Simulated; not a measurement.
# Simulated STM of W(100)-(3x1)-O, bridge site

Aim: Tersoff-Hamann images and vacuum spectra of W(100)-(3x1)-O, bridge site.

Method: plane-wave DFT, PBE, built-in PAW, in the first sound run; inputs show where later runs differ.

**1. The structure**

The cell holds 16 atoms: 15 W and 1 O. Its edges and angles: a = 9.480 Å, b = 3.160 Å, c = 25.026 Å, α = 90.0°, β = 90.0°, γ = 90.0°. Vacuum lies along c.

As a file:

```cif
data_structure
_symmetry_space_group_name_H-M 'P 1'
_symmetry_Int_Tables_number 1
_cell_length_a 9.4800
_cell_length_b 3.1600
_cell_length_c 25.0259
_cell_angle_alpha 90.000
_cell_angle_beta 90.000
_cell_angle_gamma 90.000
_cell_volume 749.69
loop_
_atom_site_label
_atom_site_type_symbol
_atom_site_fract_x
_atom_site_fract_y
_atom_site_fract_z
_atom_site_occupancy
W1 W 0.00000 0.00000 0.33965 1
W2 W 0.33333 0.00000 0.33965 1
W3 W 0.66667 0.00000 0.33965 1
W4 W 0.16667 0.50000 0.40278 1
W5 W 0.50000 0.50000 0.40278 1
W6 W 0.83333 0.50000 0.40278 1
W7 W 0.00000 0.00000 0.46592 1
W8 W 0.33333 0.00000 0.46592 1
W9 W 0.66667 0.00000 0.46592 1
W10 W 0.16667 0.50000 0.52905 1
W11 W 0.50000 0.50000 0.52905 1
W12 W 0.83333 0.50000 0.52905 1
W13 W 0.00000 0.00000 0.59219 1
W14 W 0.33333 0.00000 0.59219 1
W15 W 0.66667 0.00000 0.59219 1
O16 O 0.16667 0.00000 0.66035 1
```

**2. Relaxing the slab**

The structure is relaxed first, because levels and dipoles at a surface follow the positions of the outer atoms.

Contents of input.yaml:

```yaml
crystal:
  lattice:
    - [9.48, 0.0, 0.0]
    - [0.0, 3.16, 0.0]
    - [0.0, 0.0, 25.0258534521]
  atoms:
    - { symbol: W, position: [0.0, 0.0, 0.3396487563] }
    - { symbol: W, position: [0.33333333, 0.0, 0.3396487563] }
    - { symbol: W, position: [0.66666667, 0.0, 0.3396487563] }
    - { symbol: W, position: [0.16666667, 0.5, 0.4027834663] }
    - { symbol: W, position: [0.5, 0.5, 0.4027834663] }
    - { symbol: W, position: [0.83333333, 0.5, 0.4027834663] }
    - { symbol: W, position: [0.0, 0.0, 0.4659181763] }
    - { symbol: W, position: [0.33333333, 0.0, 0.4659181763] }
    - { symbol: W, position: [0.66666667, 0.0, 0.4659181763] }
    - { symbol: W, position: [0.16666667, 0.5, 0.5290528863] }
    - { symbol: W, position: [0.5, 0.5, 0.5290528863] }
    - { symbol: W, position: [0.83333333, 0.5, 0.5290528863] }
    - { symbol: W, position: [0.0, 0.0, 0.5921875963] }
    - { symbol: W, position: [0.33333333, 0.0, 0.5921875963] }
    - { symbol: W, position: [0.66666667, 0.0, 0.5921875963] }
    - { symbol: O, position: [0.1666666667, 0.0, 0.6603512437] }
kpoints:
  mp_grid: { grid: [3, 9, 1] }
hamiltonian:
  xc: pbe
scf:
  occupations: { method: fermi_dirac, width: 0.1 }
  convergence: { dr2_threshold: 1.0e-08 }
efield:
  axis: 3
  dipole_correction: true
  ramp_position: 0.97
  ramp_width: 0.06
relax:
  f_tol: 0.015
  max_steps: 90
  constraints: [{ sites: [0, 1, 2, 3, 4, 5] }]
output:
  write_potential: true
  write_density: true
  volumetric_format: npy
```

Launch:

```
$ dft run input.yaml --threads 4 --pin off --max-ram 6144MiB --backend cpu --events-out ev --progress --plain --runs-dir out
```

Numbers of over 12 decimals in the logs are rounded to 6 here.

The program printed:

```text
Engine: dft, aarch64-unknown-linux-gnu
Pseudopotentials: kind: paw
Pseudopotential: W, paw, valence charge 14, recommended cutoff 420 eV (normal), W.paw
Pseudopotential: O, paw, valence charge 6, recommended cutoff 420 eV (normal), O.paw
Functional definition: PBE
  parameter kappa = 0.804
  parameter beta = 0.066725
  exchange = pbe_x(kappa = kappa, mu = beta*pi^2/3)
  correlation = pbe_c(beta = beta)
Crystal: 16 atoms, lattice volume = 749.694 Å³
Basis set: ecut = 420 eV, 14703 PW (Γ), exchange–correlation on 128×48×360 points (8 copies of the dense FFT grid, shifted against one another)
Bands: 130, of which v1, the nominal top of the filled ones, is band 108 counted from 1 (107 counted from 0)
Symmetry: 4 space group operations
Space group: Pmm2 (ITA 25), of the structure as read, at distance tolerance 9.1e-5 Å
k-points: 10 of 27
Non-local potential: W, projectors of the file, l = 0: 3, l = 1: 2, l = 2: 2, l = 3: 1
Non-local potential: O, projectors of the file, l = 0: 2, l = 1: 2, l = 2: 1
PAW form: soft (Blöchl's): semilocal exchange-correlation on the pseudo side does not see the compensation charge
PAW one-centre angular grid: W, 590 points (default); XC on 64 Gauss nodes
PAW one-centre angular grid: O, 110 points (default); XC on 64 Gauss nodes
Initial density: superposition of atomic densities (neutral atoms: chi_scale 0, normalization atom), corrected by the library's trained network
Initial wavefunctions: pseudopotential atomic-orbital guess
Functional: x = pbe(κ = 0.804, μ = 0.219515), c = pbe(β = 0.066725)
SCF iter   1: F=—  HF=-156324.530497 eV  |F-HF|=—  |Δ(HF+E_count)|=         —  Δρ=7.26e-3  dr2=4.53e0  ethr=1.77e-3  p=-0.231 e·Å  D=-5.58e-2 V/Å  ΔV_dip=1.40 eV  dr2_dipole=1.64e0  V_vac-E_F(+/−)=5.78/4.38 eV  ⟨swp⟩=9.9  Hψ=6526  notcnv=0
efield: sawtooth ramp at fractional position 0.9700 (set: `efield.ramp_position`, or a place that a band, a saddle search or an elastic batch's reference lends), width 0.0600; the density the first Hamiltonian is built on has a dipole p = -0.231 e·Å; the dipole correction subtracts the counter field D = -5.58e-2 V/Å, which shifts the + side's vacuum level by +1.40 eV against the − side's; the planar-averaged density in the ramp window peaks in size at 2.4e-5 e/Å³
preconditioner: auto → LDOS  [metal: Δε(μ)=0.004 eV  Ē_g=4.587 eV  σ=0.100 eV  W_gap=0.01  n_scr=128 (ndim 8)  ℏωp=13.3 eV  f_vac=0.582  D(μ)=17.26/eV (n_scr^D=84)  β→1.0]
SCF iter   2: F=—  HF=-156324.448318 eV  |F-HF|=—  |Δ(HF+E_count)|=   8.22e-2  Δρ=4.79e-3  dr2=4.42e-1  ethr=1.77e-3  p=-0.233 e·Å  D=-5.63e-2 V/Å  ΔV_dip=1.41 eV  dr2_dipole=1.96e-2  V_vac-E_F(+/−)=5.67/4.26 eV  ⟨swp⟩=2.2  Hψ=1792  notcnv=0
SCF iter   3: F=—  HF=-156324.414862 eV  |F-HF|=—  |Δ(HF+E_count)|=   3.35e-2  Δρ=1.74e-3  dr2=7.10e-2  ethr=2.05e-4  p=-0.235 e·Å  D=-5.68e-2 V/Å  ΔV_dip=1.42 eV  dr2_dipole=5.24e-3  V_vac-E_F(+/−)=5.69/4.27 eV  ⟨swp⟩=2.5  Hψ=1970  notcnv=0
SCF iter   4: F=—  HF=-156324.409554 eV  |F-HF|=—  |Δ(HF+E_count)|=   5.31e-3  Δρ=3.08e-4  dr2=2.09e-3  ethr=3.29e-5  p=-0.234 e·Å  D=-5.65e-2 V/Å  ΔV_dip=1.41 eV  dr2_dipole=4.51e-4  V_vac-E_F(+/−)=5.67/4.26 eV  ⟨swp⟩=1.9  Hψ=1693  notcnv=0
SCF iter   5: F=—  HF=-156324.409890 eV  |F-HF|=—  |Δ(HF+E_count)|=   3.36e-4  Δρ=1.26e-4  dr2=1.72e-4  ethr=9.67e-7  p=-0.234 e·Å  D=-5.64e-2 V/Å  ΔV_dip=1.41 eV  dr2_dipole=3.02e-6  V_vac-E_F(+/−)=5.66/4.25 eV  ⟨swp⟩=2.8  Hψ=1989  notcnv=0
SCF iter   6: F=—  HF=-156324.410016 eV  |F-HF|=—  |Δ(HF+E_count)|=   1.26e-4  Δρ=3.97e-5  dr2=2.65e-5  ethr=7.94e-8  p=-0.233 e·Å  D=-5.62e-2 V/Å  ΔV_dip=1.41 eV  dr2_dipole=5.55e-6  V_vac-E_F(+/−)=5.65/4.25 eV  ⟨swp⟩=2.0  Hψ=1792  notcnv=0
SCF iter   7: F=—  HF=-156324.410002 eV  |F-HF|=—  |Δ(HF+E_count)|=   1.40e-5  Δρ=1.34e-5  dr2=3.04e-6  ethr=1.23e-8  p=-0.233 e·Å  D=-5.61e-2 V/Å  ΔV_dip=1.40 eV  dr2_dipole=2.60e-7  V_vac-E_F(+/−)=5.65/4.25 eV  ⟨swp⟩=2.6  Hψ=1958  notcnv=0
SCF iter   8: F=—  HF=-156324.410407 eV  |F-HF|=—  |Δ(HF+E_count)|=   4.06e-4  Δρ=4.94e-6  dr2=4.19e-7  ethr=1.41e-9  p=-0.232 e·Å  D=-5.61e-2 V/Å  ΔV_dip=1.40 eV  dr2_dipole=3.74e-8  V_vac-E_F(+/−)=5.65/4.25 eV  ⟨swp⟩=3.4  Hψ=2578  notcnv=0
SCF iter   9: F=—  HF=-156324.410407 eV  |F-HF|=—  |Δ(HF+E_count)|=   2.90e-7  Δρ=1.77e-6  dr2=5.67e-8  ethr=1.94e-10  p=-0.232 e·Å  D=-5.61e-2 V/Å  ΔV_dip=1.40 eV  dr2_dipole=2.69e-9  V_vac-E_F(+/−)=5.65/4.25 eV  ⟨swp⟩=2.5  Hψ=2133  notcnv=0
SCF iter  10: F=—  HF=-156324.410408 eV  |F-HF|=—  |Δ(HF+E_count)|=   8.31e-8  Δρ=6.53e-7  dr2=1.11e-8  ethr=4.63e-12  p=-0.232 e·Å  D=-5.61e-2 V/Å  ΔV_dip=1.40 eV  dr2_dipole=4.13e-10  V_vac-E_F(+/−)=5.65/4.25 eV  ⟨swp⟩=11.9  Hψ=10179  notcnv=0
SCF iter  11: F=-156324.410408 eV  HF=-156324.410408 eV  |F-HF|=4.02e-9  |Δ(HF+E_count)|=   1.02e-8  Δρ=2.44e-7  dr2=1.75e-9  ethr=4.63e-12  p=-0.232 e·Å  D=-5.61e-2 V/Å  ΔV_dip=1.40 eV  dr2_dipole=1.62e-10  V_vac-E_F(+/−)=5.65/4.25 eV  ⟨swp⟩=10.7  Hψ=9167  notcnv=0
SCF 1 converged in 11 iterations: F = -156324.410408 eV  dr2 = 1.75e-9
  greatest PAW one-centre occupation: 1.000 electrons in one spin orbital (limit 2), on the W atom at site 13 (counted from 0), in its partial waves of l = 0
relax step   1: F+E_penalty+E_count = -156324.41040755 eV  Δ(F+E_penalty+E_count) = +0.000e0 eV  max|allowed force component| = 4.844e0 eV/Å  Δτ_max = 0.0000 Å  (11 SCF iters, accepted)
Initial density: handed on by an earlier stage of this run
Initial wavefunctions: those handed on with the density
iter 1 solved again at ethr=2.30e-4 eV; its pass at ethr=3.10e-3 eV (dr2=4.97e-1 eV) is discarded
SCF iter   1: F=—  HF=-156326.151727 eV  |F-HF|=—  |Δ(HF+E_count)|=         —  Δρ=7.36e-3  dr2=4.96e-1  ethr=2.30e-4  p=-0.232 e·Å  D=-5.61e-2 V/Å  ΔV_dip=1.40 eV  dr2_dipole=3.29e-2  V_vac-E_F(+/−)=5.63/4.22 eV  ⟨swp⟩=2.0  Hψ=4993  notcnv=0
efield: sawtooth ramp at fractional position 0.9700 (set: `efield.ramp_position`, or a place that a band, a saddle search or an elastic batch's reference lends), width 0.0600; the density the first Hamiltonian is built on has a dipole p = -0.232 e·Å; the dipole correction subtracts the counter field D = -5.61e-2 V/Å, which shifts the + side's vacuum level by +1.40 eV against the − side's; the planar-averaged density in the ramp window peaks in size at 2.5e-6 e/Å³
preconditioner: auto → LDOS  [metal: Δε(μ)=0.017 eV  Ē_g=4.693 eV  σ=0.100 eV  W_gap=0.04  n_scr=128 (ndim 8)  ℏωp=13.3 eV  f_vac=0.584  D(μ)=16.52/eV (n_scr^D=70)  β→1.0]
[...]
SCF 3 converged in 10 iterations: F = -156326.216639 eV  dr2 = 6.81e-9
  greatest PAW one-centre occupation: 1.000 electrons in one spin orbital (limit 2), on the W atom at site 3 (counted from 0), in its partial waves of l = 0
relax step   3: F+E_penalty+E_count = -156326.21663905 eV  Δ(F+E_penalty+E_count) = -1.859e-1 eV  max|allowed force component| = 2.557e0 eV/Å  Δτ_max = 0.1944 Å  (10 SCF iters, accepted)
[...]
relax step   4: F+E_penalty+E_count = -156326.36045345 eV  Δ(F+E_penalty+E_count) = -1.438e-1 eV  max|allowed force component| = 5.945e-1 eV/Å  Δτ_max = 0.1684 Å  (10 SCF iters, accepted)
[...]
relax step   5: F+E_penalty+E_count = -156326.42827116 eV  Δ(F+E_penalty+E_count) = -6.782e-2 eV  max|allowed force component| = 4.153e-2 eV/Å  Δτ_max = 0.1087 Å  (10 SCF iters, accepted)
SCF iter   1: F=—  HF=-156326.428049 eV  |F-HF|=—  |Δ(HF+E_count)|=         —  Δρ=1.52e-4  dr2=1.30e-3  ethr=9.10e-7  p=-0.052 e·Å  D=-1.24e-2 V/Å  ΔV_dip=0.31 eV  dr2_dipole=3.72e-4  V_vac-E_F(+/−)=4.56/4.25 eV  ⟨swp⟩=2.1  Hψ=2121  notcnv=0
efield: sawtooth ramp at fractional position 0.9700 (set: `efield.ramp_position`, or a place that a band, a saddle search or an elastic batch's reference lends), width 0.0600; the density the first Hamiltonian is built on has a dipole p = -0.052 e·Å; the dipole correction subtracts the counter field D = -1.24e-2 V/Å, which shifts the + side's vacuum level by +0.31 eV against the − side's; the planar-averaged density in the ramp window peaks in size at 1.5e-6 e/Å³
preconditioner: auto → LDOS  [metal: Δε(μ)=0.026 eV  Ē_g=4.829 eV  σ=0.100 eV  W_gap=0.06  n_scr=128 (ndim 8)  ℏωp=13.3 eV  f_vac=0.587  D(μ)=16.81/eV (n_scr^D=84)  β→1.0]
SCF iter   2: F=—  HF=-156326.428009 eV  |F-HF|=—  |Δ(HF+E_count)|=   4.02e-5  Δρ=5.61e-5  dr2=5.65e-5  ethr=6.02e-7  p=-0.051 e·Å  D=-1.23e-2 V/Å  ΔV_dip=0.31 eV  dr2_dipole=3.48e-7  V_vac-E_F(+/−)=4.56/4.25 eV  ⟨swp⟩=2.0  Hψ=1569  notcnv=0
SCF iter   3: F=—  HF=-156326.427990 eV  |F-HF|=—  |Δ(HF+E_count)|=   1.91e-5  Δρ=2.83e-5  dr2=2.32e-5  ethr=2.61e-8  p=-0.051 e·Å  D=-1.23e-2 V/Å  ΔV_dip=0.31 eV  dr2_dipole=7.88e-7  V_vac-E_F(+/−)=4.56/4.25 eV  ⟨swp⟩=3.0  Hψ=2593  notcnv=0
SCF iter   4: F=—  HF=-156326.427986 eV  |F-HF|=—  |Δ(HF+E_count)|=   3.63e-6  Δρ=1.30e-5  dr2=4.09e-6  ethr=1.07e-8  p=-0.051 e·Å  D=-1.23e-2 V/Å  ΔV_dip=0.31 eV  dr2_dipole=2.13e-7  V_vac-E_F(+/−)=4.56/4.25 eV  ⟨swp⟩=2.0  Hψ=1657  notcnv=0
SCF iter   5: F=—  HF=-156326.428382 eV  |F-HF|=—  |Δ(HF+E_count)|=   3.96e-4  Δρ=2.69e-6  dr2=1.82e-7  ethr=1.89e-9  p=-0.051 e·Å  D=-1.23e-2 V/Å  ΔV_dip=0.31 eV  dr2_dipole=8.90e-9  V_vac-E_F(+/−)=4.56/4.25 eV  ⟨swp⟩=2.0  Hψ=1820  notcnv=0
SCF iter   6: F=—  HF=-156326.428383 eV  |F-HF|=—  |Δ(HF+E_count)|=   1.00e-7  Δρ=9.98e-7  dr2=2.97e-8  ethr=8.45e-11  p=-0.051 e·Å  D=-1.23e-2 V/Å  ΔV_dip=0.31 eV  dr2_dipole=3.73e-10  V_vac-E_F(+/−)=4.56/4.25 eV  ⟨swp⟩=2.5  Hψ=2071  notcnv=0
SCF iter   7: F=-156326.428383 eV  HF=-156326.428383 eV  |F-HF|=4.80e-9  |Δ(HF+E_count)|=   1.63e-8  Δρ=3.10e-7  dr2=1.90e-9  ethr=4.63e-12  p=-0.051 e·Å  D=-1.23e-2 V/Å  ΔV_dip=0.31 eV  dr2_dipole=2.37e-12  V_vac-E_F(+/−)=4.56/4.25 eV  ⟨swp⟩=10.6  Hψ=9587  notcnv=0
SCF 6 converged in 7 iterations: F = -156326.428383 eV  dr2 = 1.90e-9
relax step   6: F+E_penalty+E_count = -156326.42838254 eV  Δ(F+E_penalty+E_count) = -1.114e-4 eV  max|allowed force component| = 8.330e-3 eV/Å  Δτ_max = 0.0031 Å  (7 SCF iters, accepted)
NSCF: frozen V_eff on 10 k-points
the band table was solved once a step of the walk had ended and its energy, with any forces and stress, was formed, with the checks that follow a solve (5680 applications of the Hamiltonian). They found nothing against the state; the energy, forces and stress were not computed again (output.eigenvalues in the input reference)
SCF converged after 7 iterations
Free energy (F): -156326.428383 eV
Harris-Foulkes:  -156326.428383 eV  (|F-HF|=4.80e-9)
Internal energy: -156325.887404 eV  (E = F + TS)
E sigma→0 (E₀):  -156326.157893 eV
Entropy (-TS):   -0.540978 eV (-33.811 meV/atom)
Fermi energy:    4.360329 eV
Dipole field:    D = -0.012292 V/Å  (p = -0.050928 e·Å, saw-weighted, corrected)
Work function:   Φ+ = 4.5583 eV   Φ− = 4.2507 eV
Levels:          The Fermi level and band energies are counted from a zero that moves with the ramp; work functions are not
--- Per-component energies (eV) ---
  E_band       = -5040.812420
  E_kinetic    = 6892.465282
  E_local      = -277465.990691  (includes V_loc(G=0)·N_el)
  E_nonlocal   = 68.975994
  E_hartree    = 135512.082149
  E_xc         = -4056.857331
  E_vxc        = -3648.158159  (∫ρ·V_xc dr)
  E_paw        = -128595.949600  (= ΣΔE_a)
  E_vpaw       = -1910.342156  (= ΣTr[D̂ρ^β])
  E_aug_tail   = 0.001488  (compensation charges beyond the density's cutoff)
  E_efield     = 0.000313  (sawtooth field / dipole correction)
  E_vefield    = -1.926065  (∫n·V_field dr)
  E_ewald      = 111319.384992
  E_smearing   = -0.540978  (= −TS)
  E_closure    = 0.000000  (closes the sum)
  Σ components = -156326.428383   (vs F -156326.428383, Δ=0.00e0)
--- Forces (eV/Å), atoms counted from 1 ---
  atom   1  W      0.03403488     0.00000000     1.29334023
  atom   2  W     -0.03403488     0.00000000     1.29334023
  atom   3  W      0.00000000     0.00000000     1.28612372
  atom   4  W      0.00000000     0.00000000    -1.45682717
  atom   5  W      0.17255170     0.00000000    -1.20684337
  atom   6  W     -0.17255170     0.00000000    -1.20684337
  atom   7  W      0.00086088     0.00000000     0.00195271
  atom   8  W     -0.00086088     0.00000000     0.00195271
  atom   9  W      0.00000000     0.00000000    -0.00036695
  atom  10  W      0.00000000     0.00000000    -0.00475555
  atom  11  W     -0.00236276     0.00000000    -0.00116564
  atom  12  W      0.00236276     0.00000000    -0.00116564
  atom  13  W     -0.00113709     0.00000000    -0.00340740
  atom  14  W      0.00113709     0.00000000    -0.00340740
  atom  15  W      0.00000000     0.00000000    -0.00022738
  atom  16  O      0.00000000     0.00000000     0.00833041
  max |Σ_I F_I| component: 3.01e-5 eV/Å
--- Band table (eV; the first three rows and the last of 10) ---
  k-point 0: bands = [... 104 lower, 3.7997, 3.8016, 4.0496, 4.0962, 4.4477, 4.4721, 4.5388, 4.5468, ... 18 higher]
  k-point 1: bands = [... 104 lower, 3.8215, 3.8906, 4.0103, 4.0340, 4.2798, 4.3368, 4.3677, 4.4969, ... 18 higher]
  k-point 2: bands = [... 104 lower, 3.7675, 3.8841, 4.1350, 4.1860, 4.2617, 4.2915, 4.3655, 4.3958, ... 18 higher]
  k-point 9: bands = [... 104 lower, 4.0977, 4.3672, 4.5863, 4.7049, 4.7984, 4.8480, 5.2288, 5.5993, ... 18 higher]
--- Relaxed structure (6 steps of the walk, 6 accepted, 0 SCFs on fresh bases) ---
  F+E_penalty+E_count = -156326.42838254 eV   max|allowed force component| = 8.330e-3 eV/Å
  atoms:
    - { symbol: W, position: [1.6666666657894067e-9, 0.0, 0.339649] }
    - { symbol: W, position: [0.333333, 0.0, 0.339649] }
    - { symbol: W, position: [0.666667, 0.0, 0.339649] }
    - { symbol: W, position: [0.166667, 0.500000, 0.402783] }
    - { symbol: W, position: [0.500000, 0.500000, 0.402783] }
    - { symbol: W, position: [0.833333, 0.500000, 0.402783] }
    - { symbol: W, position: [-0.00223118, 0.0, 0.465768] }
    - { symbol: W, position: [0.335565, 0.0, 0.465768] }
    - { symbol: W, position: [0.666667, 0.0, 0.466205] }
    - { symbol: W, position: [0.166667, 0.500000, 0.527968] }
    - { symbol: W, position: [0.499943, 0.500000, 0.532186] }
    - { symbol: W, position: [0.833391, 0.500000, 0.532186] }
    - { symbol: W, position: [0.015523, 0.0, 0.592544] }
    - { symbol: W, position: [0.317810, 0.0, 0.592544] }
    - { symbol: W, position: [0.666667, 0.0, 0.588229] }
    - { symbol: O, position: [0.166667, 0.0, 0.644536] }
```

Wall time 3 min (4 threads of Arm Neoverse V2, shared host); peak memory 2.3 GiB.

Step by step:

| step | energy less that of the first step (eV) | largest force component (eV/Å) |
| --- | --- | --- |
| 1 | 0.0000 | 4.8435 |
| 2 | -1.6203 | 3.0547 |
| 3 | -1.8062 | 2.5574 |
| 4 | -1.9500 | 0.5945 |
| 5 | -2.0179 | 0.0415 |
| 6 | -2.0180 | 0.0083 |

The run keeps the 4 symmetry operations that it works with, so distortions that break them were not tested.

The atoms that moved most (Å):

| atom | dx | dy | dz | length |
| --- | --- | --- | --- | --- |
| O16 | 0.000 | 0.000 | -0.396 | 0.396 |
| W13 | 0.147 | 0.000 | 0.009 | 0.147 |
| W14 | -0.147 | 0.000 | 0.009 | 0.147 |
| W15 | 0.000 | 0.000 | -0.099 | 0.099 |
| W12 | 0.001 | 0.000 | 0.078 | 0.078 |
| W11 | -0.001 | 0.000 | 0.078 | 0.078 |
| W10 | 0.000 | 0.000 | -0.027 | 0.027 |
| W8 | 0.021 | 0.000 | -0.004 | 0.021 |

Final coordinates:

```cif
data_structure
_symmetry_space_group_name_H-M 'P 1'
_symmetry_Int_Tables_number 1
_cell_length_a 9.4800
_cell_length_b 3.1600
_cell_length_c 25.0259
_cell_angle_alpha 90.000
_cell_angle_beta 90.000
_cell_angle_gamma 90.000
_cell_volume 749.69
loop_
_atom_site_label
_atom_site_type_symbol
_atom_site_fract_x
_atom_site_fract_y
_atom_site_fract_z
_atom_site_occupancy
W1 W 0.00000 0.00000 0.33965 1
W2 W 0.33333 0.00000 0.33965 1
W3 W 0.66667 0.00000 0.33965 1
W4 W 0.16667 0.50000 0.40278 1
W5 W 0.50000 0.50000 0.40278 1
W6 W 0.83333 0.50000 0.40278 1
W7 W 0.99777 0.00000 0.46577 1
W8 W 0.33556 0.00000 0.46577 1
W9 W 0.66667 0.00000 0.46620 1
W10 W 0.16667 0.50000 0.52797 1
W11 W 0.49994 0.50000 0.53219 1
W12 W 0.83339 0.50000 0.53219 1
W13 W 0.01552 0.00000 0.59254 1
W14 W 0.31781 0.00000 0.59254 1
W15 W 0.66667 0.00000 0.58823 1
O16 O 0.16667 0.00000 0.64454 1
```

Numbers from this step:

* energy at zero smearing: -156326.1579 eV
* work function, upper face: 4.558 eV
* work function, lower face: 4.251 eV
* dipole along the normal: -0.05093 e·Å
* step between the vacuum levels: 0.3076 eV

The relaxation took 6 steps and lowered the energy by 2.0 eV; the largest force on the free atoms ends at 0.0083 eV/Å.

The work function of the upper face is 4.56 eV.

[end of part 1 of 3]

[Logs are printed without paths, hosts, clocks, repeated set-up lines and the standing remarks that a program may print on its own settings, such as how far it seeks lower states.]

[Hosts, paths, dates, database ids (printed as entryN), source tags and the programs' standing remarks are cut or masked in the printed files.]
